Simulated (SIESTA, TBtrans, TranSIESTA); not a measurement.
# Green-function transport: 3 layers of CaO(001) between Ta(100) leads, part 2 of 2

Wanted: T(E) and the current-voltage curve of 3 layers of CaO(001) between Ta(100) leads. The current runs along the third cell vector; the first and last atoms are layers of the leads.

SIESTA 5.4.2, TranSIESTA 5.4.2 and TBtrans 5.4.2; PBE, numerical atomic orbitals (DZP), PseudoDojo norm-conserving files converted to PSML; Green functions with half-infinite leads (the session's first sound run).

So far. Step 2 (One principal layer of the lead): SIESTA lists orbital radii in bohr. The longest on the lead's atoms, 6.78 bohr, is 3.59 Å, so two such orbitals overlap up to 7.17 Å; the nearest atoms of layers two apart are 8.63 Å apart. The projectors of the pseudopotentials let the Hamiltonian reach a little farther than the overlap. Step 3 (The junction at zero bias): The open region is not held to a fixed charge; it ends 8.8e-5 electron under neutrality, which is small.

## Step 4: T(E) at 0 V

This step: PBE, numerical atomic orbitals (DZP), PseudoDojo norm-conserving files converted to PSML; open system by non-equilibrium Green functions (TBtrans 5.4.2).

With the Hamiltonian fixed, the transmission follows on an energy grid along the real axis; no further self-consistency is needed.

The input, TBT.fdf:

```
TS.Voltage 0 eV
%block TBT.k
  16 0 0 0.0
  0 16 0 0.0
  0 0 1 0.0
%endblock TBT.k
%block TBT.Contour.line
  from -1.02 eV to 1.02 eV
  delta 0.04 eV
  method mid-rule
%endblock TBT.Contour.line
TBT.T.Bulk true
TBT.DOS.Gf true
TBT.T.Eig 0
TBT.Elecs.Eta 0.0001 eV
%include DEV.fdf
```

Run with:

```bash
> OMP_NUM_THREADS=1 mpirun -n 4 tbtrans TBT.fdf > main.tbt0.out
```

What it wrote:

```text
[set-up: chosen lines alone; mixer, timer, moment and ruler lines and repeats of a warning are left out throughout]
                           *  WELCOME TO TBtrans  *
reinit: Reading from file TBT.fdf
reinit: System Label: DEV
tbt: Number of transport k-points = 130
tbt: Electronic temperature (reference)             =  300.0000 K
tbt: No applied bias
tbt:           >> Electrodes <<
tbt: >> Left
tbt:   Chemical shift                               =    0.000000 eV
tbt:   Electronic temperature                       =  300.000000 K
tbt:   Electrode self-energy imaginary Eta          =  0.1000E-03 eV
tbt: >> Right
tbt:   Chemical shift                               =    0.000000 eV
tbt:   Electronic temperature                       =  300.000000 K
tbt:   Electrode self-energy imaginary Eta          =  0.1000E-03 eV
ts:              >> TBtrans contour <<
 Left principal cell is perfect!
 Right principal cell is perfect!
Region (11): [A]-device
  [ 5 -- 15 ]
  [ 1 -- 4 ]
  [ 16 -- 19 ]
  [ 12 -- 15 ]
Region (3): [TRI] device region
tbt: [memory] sum of electrode and sparse: 10.513 MB
tbt: Estimated file size of DEV.TBT.nc: 8.001 MB
[...]
Currents (ensure entire Fermi function window):
Left -> Right, V [V] / I [A]:  0.00000     V /  0.00000     A
Left -> Right, V [V] / P [W]:  0.00000     V /  0.00000     W
```

Elapsed: 90 s, on 4 MPI ranks of Arm Neoverse V1, shared host; peak memory 0.22 GiB.

This step gave:

| Property | Result |
| --- | --- |
| transmission at the Fermi level | 0.001703 |
| open channels of the lead | 2.557 |
| conductance | 0.006220 G₀ |
| conductance per area | 4.37e12 S/m² |

One spin. The transmission by energy, zero at the Fermi level:

| energy (eV) | transmission |
| --- | --- |
| -1.000 | 0.00331 |
| -0.920 | 4.1e-4 |
| -0.800 | 4.4e-4 |
| -0.720 | 4.6e-4 |
| -0.600 | 4.8e-4 |
| -0.520 | 7.7e-4 |
| -0.440 | 0.00903 |
| -0.320 | 9.5e-4 |
| -0.240 | 0.00103 |
| -0.160 | 0.00102 |
| -0.040 | 0.00664 |
| 0.000 | 0.00170 |
| 0.040 | 0.0194 |
| 0.160 | 0.00181 |
| 0.240 | 0.0162 |
| 0.320 | 0.0188 |
| 0.440 | 0.00554 |
| 0.520 | 0.0168 |
| 0.600 | 0.0229 |
| 0.680 | 0.0327 |
| 0.720 | 0.0124 |
| 0.800 | 0.00389 |
| 0.920 | 0.0265 |
| 1.000 | 0.0391 |

At the mean Fermi level; k in fractions of b1, b2. Transmission by k, the first 40 of 130 rows:

| k1 | k2 | weight | t |
| --- | --- | --- | --- |
| -0.4375 | 0 | 0.007812 | 1.88e-4 |
| -0.375 | 0 | 0.007812 | 4.63e-4 |
| -0.3125 | 0 | 0.007812 | 8.90e-4 |
| -0.25 | 0 | 0.007812 | 4.48e-4 |
| -0.1875 | 0 | 0.007812 | 8.92e-4 |
| -0.125 | 0 | 0.007812 | 4.42e-4 |
| -0.0625 | 0 | 0.007812 | 2.41e-5 |
| 0 | 0 | 0.003906 | 3.65e-11 |
| 0.5 | 0 | 0.003906 | 2.16e-4 |
| -0.4375 | 0.0625 | 0.007812 | 2.53e-4 |
| -0.375 | 0.0625 | 0.007812 | 5.14e-4 |
| -0.3125 | 0.0625 | 0.007812 | 5.69e-4 |
| -0.25 | 0.0625 | 0.007812 | 7.51e-5 |
| -0.1875 | 0.0625 | 0.007812 | 0.003276 |
| -0.125 | 0.0625 | 0.007812 | 9.42e-4 |
| -0.0625 | 0.0625 | 0.007812 | 5.67e-8 |
| 0 | 0.0625 | 0.007812 | 2.41e-5 |
| 0.0625 | 0.0625 | 0.007812 | 5.67e-8 |
| 0.125 | 0.0625 | 0.007812 | 9.42e-4 |
| 0.1875 | 0.0625 | 0.007812 | 0.003276 |
| 0.25 | 0.0625 | 0.007812 | 7.51e-5 |
| 0.3125 | 0.0625 | 0.007812 | 5.69e-4 |
| 0.375 | 0.0625 | 0.007812 | 5.14e-4 |
| 0.4375 | 0.0625 | 0.007812 | 2.53e-4 |
| 0.5 | 0.0625 | 0.007812 | 3.48e-4 |
| -0.4375 | 0.125 | 0.007812 | 4.19e-4 |
| -0.375 | 0.125 | 0.007812 | 4.98e-4 |
| -0.3125 | 0.125 | 0.007812 | 2.17e-5 |
| -0.25 | 0.125 | 0.007812 | 1.10e-5 |
| -0.1875 | 0.125 | 0.007812 | 2.59e-4 |
| -0.125 | 0.125 | 0.007812 | 0.02497 |
| -0.0625 | 0.125 | 0.007812 | 9.42e-4 |
| 0 | 0.125 | 0.007812 | 4.42e-4 |
| 0.0625 | 0.125 | 0.007812 | 9.42e-4 |
| 0.125 | 0.125 | 0.007812 | 0.02497 |
| 0.1875 | 0.125 | 0.007812 | 2.59e-4 |
| 0.25 | 0.125 | 0.007812 | 1.10e-5 |
| 0.3125 | 0.125 | 0.007812 | 2.17e-5 |
| 0.375 | 0.125 | 0.007812 | 4.98e-4 |
| 0.4375 | 0.125 | 0.007812 | 4.19e-4 |

Mulliken DOS an atom, one spin over height of the atomic layer and energy from the Fermi level.

Ten even steps from '0' (0.00 states/eV) to '9' (4.60 states/eV), each cell a mean:
```
00000000
00000000
01000100
01000100
19000100
02000200
02000200
12000200
12000210
02000200
13000311
01000101
11000111
11000111
11000111
11000111
11000111
11000111
11000111
11000111
11000111
11000111
```
Columns: height of the atomic layer (Å) from 7.47 to 21.7 (not evenly spaced); rows upwards: energy from the Fermi level (eV) from -1 to 1.

One spin. Table of open channels of the lead by energy, zero at the Fermi level:

| energy (eV) | open channels of the lead |
| --- | --- |
| -1.000 | 2.18 |
| -0.960 | 2.18 |
| -0.880 | 2.10 |
| -0.840 | 2.24 |
| -0.800 | 2.18 |
| -0.720 | 2.21 |
| -0.680 | 2.31 |
| -0.640 | 2.24 |
| -0.560 | 2.34 |
| -0.520 | 2.38 |
| -0.440 | 2.63 |
| -0.400 | 2.73 |
| -0.360 | 2.85 |
| -0.280 | 3.20 |
| -0.240 | 3.01 |
| -0.200 | 2.88 |
| -0.120 | 2.78 |
| -0.080 | 2.70 |
| -0.040 | 2.57 |
| 0.000 | 2.56 |
| 0.040 | 2.56 |
| 0.080 | 2.40 |
| 0.120 | 2.26 |
| 0.200 | 2.04 |
| 0.240 | 2.00 |
| 0.280 | 1.96 |
| 0.360 | 1.95 |
| 0.400 | 1.93 |
| 0.440 | 1.78 |
| 0.520 | 1.62 |
| 0.560 | 1.46 |
| 0.640 | 1.31 |
| 0.680 | 1.14 |
| 0.720 | 1.04 |
| 0.800 | 0.961 |
| 0.840 | 0.961 |
| 0.880 | 0.992 |
| 0.960 | 0.929 |
| 1.000 | 0.898 |

One spin; device region. Table of density of states, device by energy, zero at the Fermi level; read off at these points:

energy (eV), density of states, device (states/eV) and a bar:
```
   -1.000        3.7 ######
   -0.960        3.0 ####
   -0.880        3.0 ####
   -0.840        3.0 #####
   -0.800        2.9 ####
   -0.720        2.8 ####
   -0.680        2.8 ####
   -0.640        2.7 ####
   -0.560        2.7 ####
   -0.520        3.3 #####
   -0.440        3.9 #######
   -0.400        3.5 ######
   -0.360        3.8 ######
   -0.280        3.4 #####
   -0.240        3.2 #####
   -0.200        3.1 #####
   -0.120        2.9 ####
   -0.080        2.7 ####
   -0.040        3.2 #####
    0.000        3.0 #####
    0.040        5.3 ##########
    0.080        5.9 ###########
    0.120        3.5 ######
    0.200        3.9 #######
    0.240        5.6 ###########
    0.280        4.7 #########
    0.360        2.9 ####
    0.400        3.2 #####
    0.440        3.3 #####
    0.520        4.5 ########
    0.560        2.4 ###
    0.600       13.6 ##############################
    0.640        2.1 ##
    0.680        1.7 #
    0.720        1.7 #
    0.800        1.5 #
    0.840        1.5 #
    0.880        1.3 
    0.960        1.2 
    1.000        1.2
```

The conductance is 0.00622 G0. That is a thermal mean; T at the Fermi level itself gives 0.00170 G0, and T(E) is not smooth near it. One point of the energy grid, at +0.04 eV, carries about 58 % of the thermally weighted sum, so the grid doesn't resolve T(E) there and the value is uncertain. By hand: With G0 = 2e²/h = 77.48 µS, G = 0.00622 × 77.48 µS = 0.482 µS, a resistance of 2.07 MΩ a cell. Per area that is a resistance of 0.229 Ω µm². The largest transmission lies at k = (0.50, 0.25), 0.034.

## Step 5: The open system under bias

This step: PBE, numerical atomic orbitals (DZP), PseudoDojo norm-conserving files converted to PSML; open system by non-equilibrium Green functions (TranSIESTA 5.4.2).

The lower lead's level is set to +0.05 eV and the upper one's to -0.05 eV. The run starts from the density of the voltage before, since a large jump in bias often fails to converge.

The input, DEV.fdf:

```
SystemLabel DEV
NumberOfAtoms 19
NumberOfSpecies 3
%block ChemicalSpeciesLabel
  1 73 Ta
  2 8 O
  3 20 Ca
%endblock ChemicalSpeciesLabel
LatticeConstant 1.0 Ang
%block LatticeVectors
  3.320000 0.000000 0.000000
  0.000000 3.320000 0.000000
  0.000000 0.000000 29.200000
%endblock LatticeVectors
AtomicCoordinatesFormat Ang
%block AtomicCoordinatesAndAtomicSpecies
  0.000000 0.000000 0.830000 1
  1.660000 1.660000 2.490000 1
  0.000000 0.000000 4.150000 1
  1.660000 1.660000 5.810000 1
  0.000000 0.000000 7.470000 1
  1.660000 1.660000 9.130000 1
  1.660000 1.660000 11.330000 2
  0.000000 0.000000 11.330000 3
  0.000000 0.000000 13.770000 2
  1.660000 1.660000 13.770000 3
  1.660000 1.660000 16.210000 2
  0.000000 0.000000 16.210000 3
  1.660000 1.660000 18.410000 1
  0.000000 0.000000 20.070000 1
  1.660000 1.660000 21.730000 1
  0.000000 0.000000 23.390000 1
  1.660000 1.660000 25.050000 1
  0.000000 0.000000 26.710000 1
  1.660000 1.660000 28.370000 1
%endblock AtomicCoordinatesAndAtomicSpecies
XC.Functional GGA
XC.Authors PBE
PAO.BasisSize DZP
PAO.EnergyShift 0.01 Ry
PAO.SplitNorm 0.15
Mesh.Cutoff 300 Ry
ElectronicTemperature 300 K
Spin non-polarized
MaxSCFIterations 120
SCF.MustConverge true
SCF.DM.Tolerance 0.002
SCF.H.Tolerance 0.03 eV
TS.SCF.DM.Tolerance 0.0001
TS.SCF.H.Tolerance 3.675e-04 Ry
SCF.Mixer.Method Pulay
SCF.Mixer.Weight 0.05
SCF.Mixer.History 4
WriteMullikenPop 1
%block kgrid.MonkhorstPack
  8 0 0 0.0
  0 8 0 0.0
  0 0 2 0.0
%endblock kgrid.MonkhorstPack
%block TS.Elecs
  Left
  Right
%endblock TS.Elecs
%block TS.Elec.Left
  HS ELEC.TSHS
  DM-init bulk
  chemical-potential Left
  semi-inf-direction -A3
  electrode-position 1
  bulk true
  Eta 0.0001 eV
  Out-of-core true
  tbt.Out-of-core false
%endblock TS.Elec.Left
%block TS.Elec.Right
  HS ELEC.TSHS
  DM-init bulk
  chemical-potential Right
  semi-inf-direction +A3
  electrode-position end -1
  bulk true
  Eta 0.0001 eV
  Out-of-core true
  tbt.Out-of-core false
%endblock TS.Elec.Right
%block TS.ChemPots
  Left
  Right
%endblock TS.ChemPots
%block TS.ChemPot.Left
  mu V/2
  contour.eq
    begin
      C-Left
      T-Left
    end
%endblock TS.ChemPot.Left
%block TS.Contour.C-Left
  part circle
  from -90.0 eV + V/2 to -10 kT + V/2
  points 40
  method g-legendre
%endblock TS.Contour.C-Left
%block TS.Contour.T-Left
  part tail
  from prev to inf
  points 10
  method g-fermi
%endblock TS.Contour.T-Left
%block TS.ChemPot.Right
  mu -V/2
  contour.eq
    begin
      C-Right
      T-Right
    end
%endblock TS.ChemPot.Right
%block TS.Contour.C-Right
  part circle
  from -90.0 eV - V/2 to -10 kT - V/2
  points 40
  method g-legendre
%endblock TS.Contour.C-Right
%block TS.Contour.T-Right
  part tail
  from prev to inf
  points 10
  method g-fermi
%endblock TS.Contour.T-Right
TS.Elecs.Neglect.Principal true
TS.Contours.Eq.Pole 2.5 eV
%block TS.Contours.nEq
  neq
%endblock TS.Contours.nEq
%block TS.Contour.nEq.neq
  part line
  from -|V|/2 - 5 kT to |V|/2 + 5 kT
  delta 0.02 eV
  method mid-rule
%endblock TS.Contour.nEq.neq
Diag.ParallelOverK true
SaveElectrostaticPotential true
DM.UseSaveDM true
SolutionMethod transiesta
TS.Voltage 0.1 eV
TS.SCF.dQ.Converge false
TS.Contours.nEq.Eta 0.005 eV
```

Run with:

```bash
> OMP_NUM_THREADS=1 mpirun -n 4 siesta DEV.fdf > main.scf0.1.out
```

What it wrote:

```text
[set-up: chosen lines alone; mixer, timer, moment and ruler lines and repeats of a warning are left out throughout]
                           *  WELCOME TO SIESTA  *
reinit: Reading from file DEV.fdf
reinit: System Label: DEV
Semicore shell(s) with  8 electrons included in the valence for Ta
Semicore shell(s) with  8 electrons included in the valence for Ca
# WARNING: This information might be incomplete!
siesta: System type = bulk
initatomlists: Number of atoms, orbitals, and projectors:     19   313   509
redata: Spin configuration                          = none
redata: Mesh Cutoff                                 =   300.0000 Ry
redata: Max. number of SCF Iter                     =      120
Total number of electrons:   217.000000
siesta: k-grid: Number of k-points = 77
Electrode: Left has very few k-points in the semi-infinite direction, at least 20 is recommended.
ts: Voltage                                         =    0.1000 Volts
ts: Electronic temperature                          =  300.000000 K
ts: Solution method                                 =    BTD
ts:           >> Electrodes <<
ts: >> Left
ts:   Semi-infinite direction for electrode         = negative wrt. E3
ts:   Chemical shift                                =    0.050000 eV
ts:   Electronic temperature                        =  300.000000 K
ts:   Bulk H, S in electrode region                 =    T
ts: >> Right
ts:   Semi-infinite direction for electrode         = positive wrt. E3
ts:   Chemical shift                                =   -0.050000 eV
ts:   Electronic temperature                        =  300.000000 K
ts:   Bulk H, S in electrode region                 =    T
ts:            >> Residual contour <<
ts:    Number of poles                              =   16
ts:    Number of poles                              =   16
ts:          >> Equilibrium contour <<
ts:         >> non-Equilibrium contour <<
 Left principal cell is perfect!
 Right principal cell is perfect!
Attempting to read DM, EDM from TSDE file... Succeeded...
                     *  WELCOME TO TRANSIESTA  *
InitMesh: MESH = 36 x 36 x 320 = 414720
InitMesh: Mesh cutoff (required, used) =   300.000   324.961 Ry
[...]
transiesta: Charge distribution, target =    217.00000
Total charge                  [Q]  :    216.99984
Device                        [D]  :    111.00531
Left                          [E1] :    49.98545
Left                 / device [C1] :     2.01002
Right                         [E2] :    49.98545
Right                / device [C2] :     1.99906
Other                         [O]  :      2.01455
Excess charge                [dQ]  : -1.58644E-04
ts-q:         D        E1        C1        E2        C2         dQ
ts-q:   110.991    49.985     2.079    49.985     1.895 -0.499E-01
[...]
iscf     Eharris(eV)        E_KS(eV)     FreeEng(eV)     dDmax    Ef(eV) dHmax(eV)
ts-scf:    1   -32221.606834   -32229.423803   -32229.423803  0.067854 -3.654022 14.119542
ts-q:   413.137    49.985  -598.229    49.985     2.108 -0.298E+03
ts-scf:    2  4832443.457215  1531173.079301  1531173.079301415.461740 -3.654022**********
[... further lines left out ...]
ts-scf:  118 19103670.390553  5919450.748668  5919450.748668742.713730 -3.654022**********
ts-q:   112.071    49.985     2.188    49.985     1.855  0.110E+01
ts-scf:  119   -38090.982264   -32239.037424   -32239.037424742.454058 -3.654022 17.184218
ts-q:   111.410    49.985     2.113    49.985     1.991  0.500E+00
ts-scf:  120   -32234.762804   -32238.786319   -32238.786319  0.167470 -3.654022  8.581072
SCF_NOT_CONV: SCF did not converge in maximum number of steps (required).
[...]
Stopping Program from Node:    1
```

The job ended after 27 min (4 MPI ranks; peak memory 1 GiB).

The run stopped without converging, so none of its numbers is a property of the system.

Under bias the cycle did not settle; smaller steps in voltage or gentler mixing are the usual cure. The sweep ends here.

## Step 6: Results

```yaml
conductance_first_run: 0.00622 G₀
```

In words: The zero-bias conductance is 0.00622 G0; for this first case no current-voltage curve was obtained, because fewer than two biased runs ended. The junction passes 0.24 % of what the lead's channels allow, which is tunnelling. A band edge or a sharp feature lies within a few thermal energies of the Fermi level, so the conductance differs from T(E_F), and it and the thermopower move with small shifts of the levels. The geometry stands as built, unrelaxed; at zero bias the first case bears forces up to 2.6 eV/Å on atoms away from the electrode layers. In the case first run T(E) doesn't run one way near the Fermi level; it lies from 9.7e-4 to 0.019 within 0.08 eV. The transverse mesh and the energy step were not refined, so the conductance is not shown to be converged. TranSIESTA warns that the electrodes have fewer than the 20 k-points along the current that it recommends. The barrier is strained to the lead's lattice, with one termination and registry; semilocal functionals give it too small a gap. Spin-orbit coupling is left out.

[Logs are printed without paths, hosts, clocks, repeated set-up lines and the standing remarks that a program may print on its own settings, such as how far it seeks lower states.]

[Hosts, paths, dates, database ids (printed as entryN), source tags and the programs' standing remarks are cut or masked in the printed files.]

[The hand estimate by Mott's formula is printed only where it lies within 25 % of the full integral.]
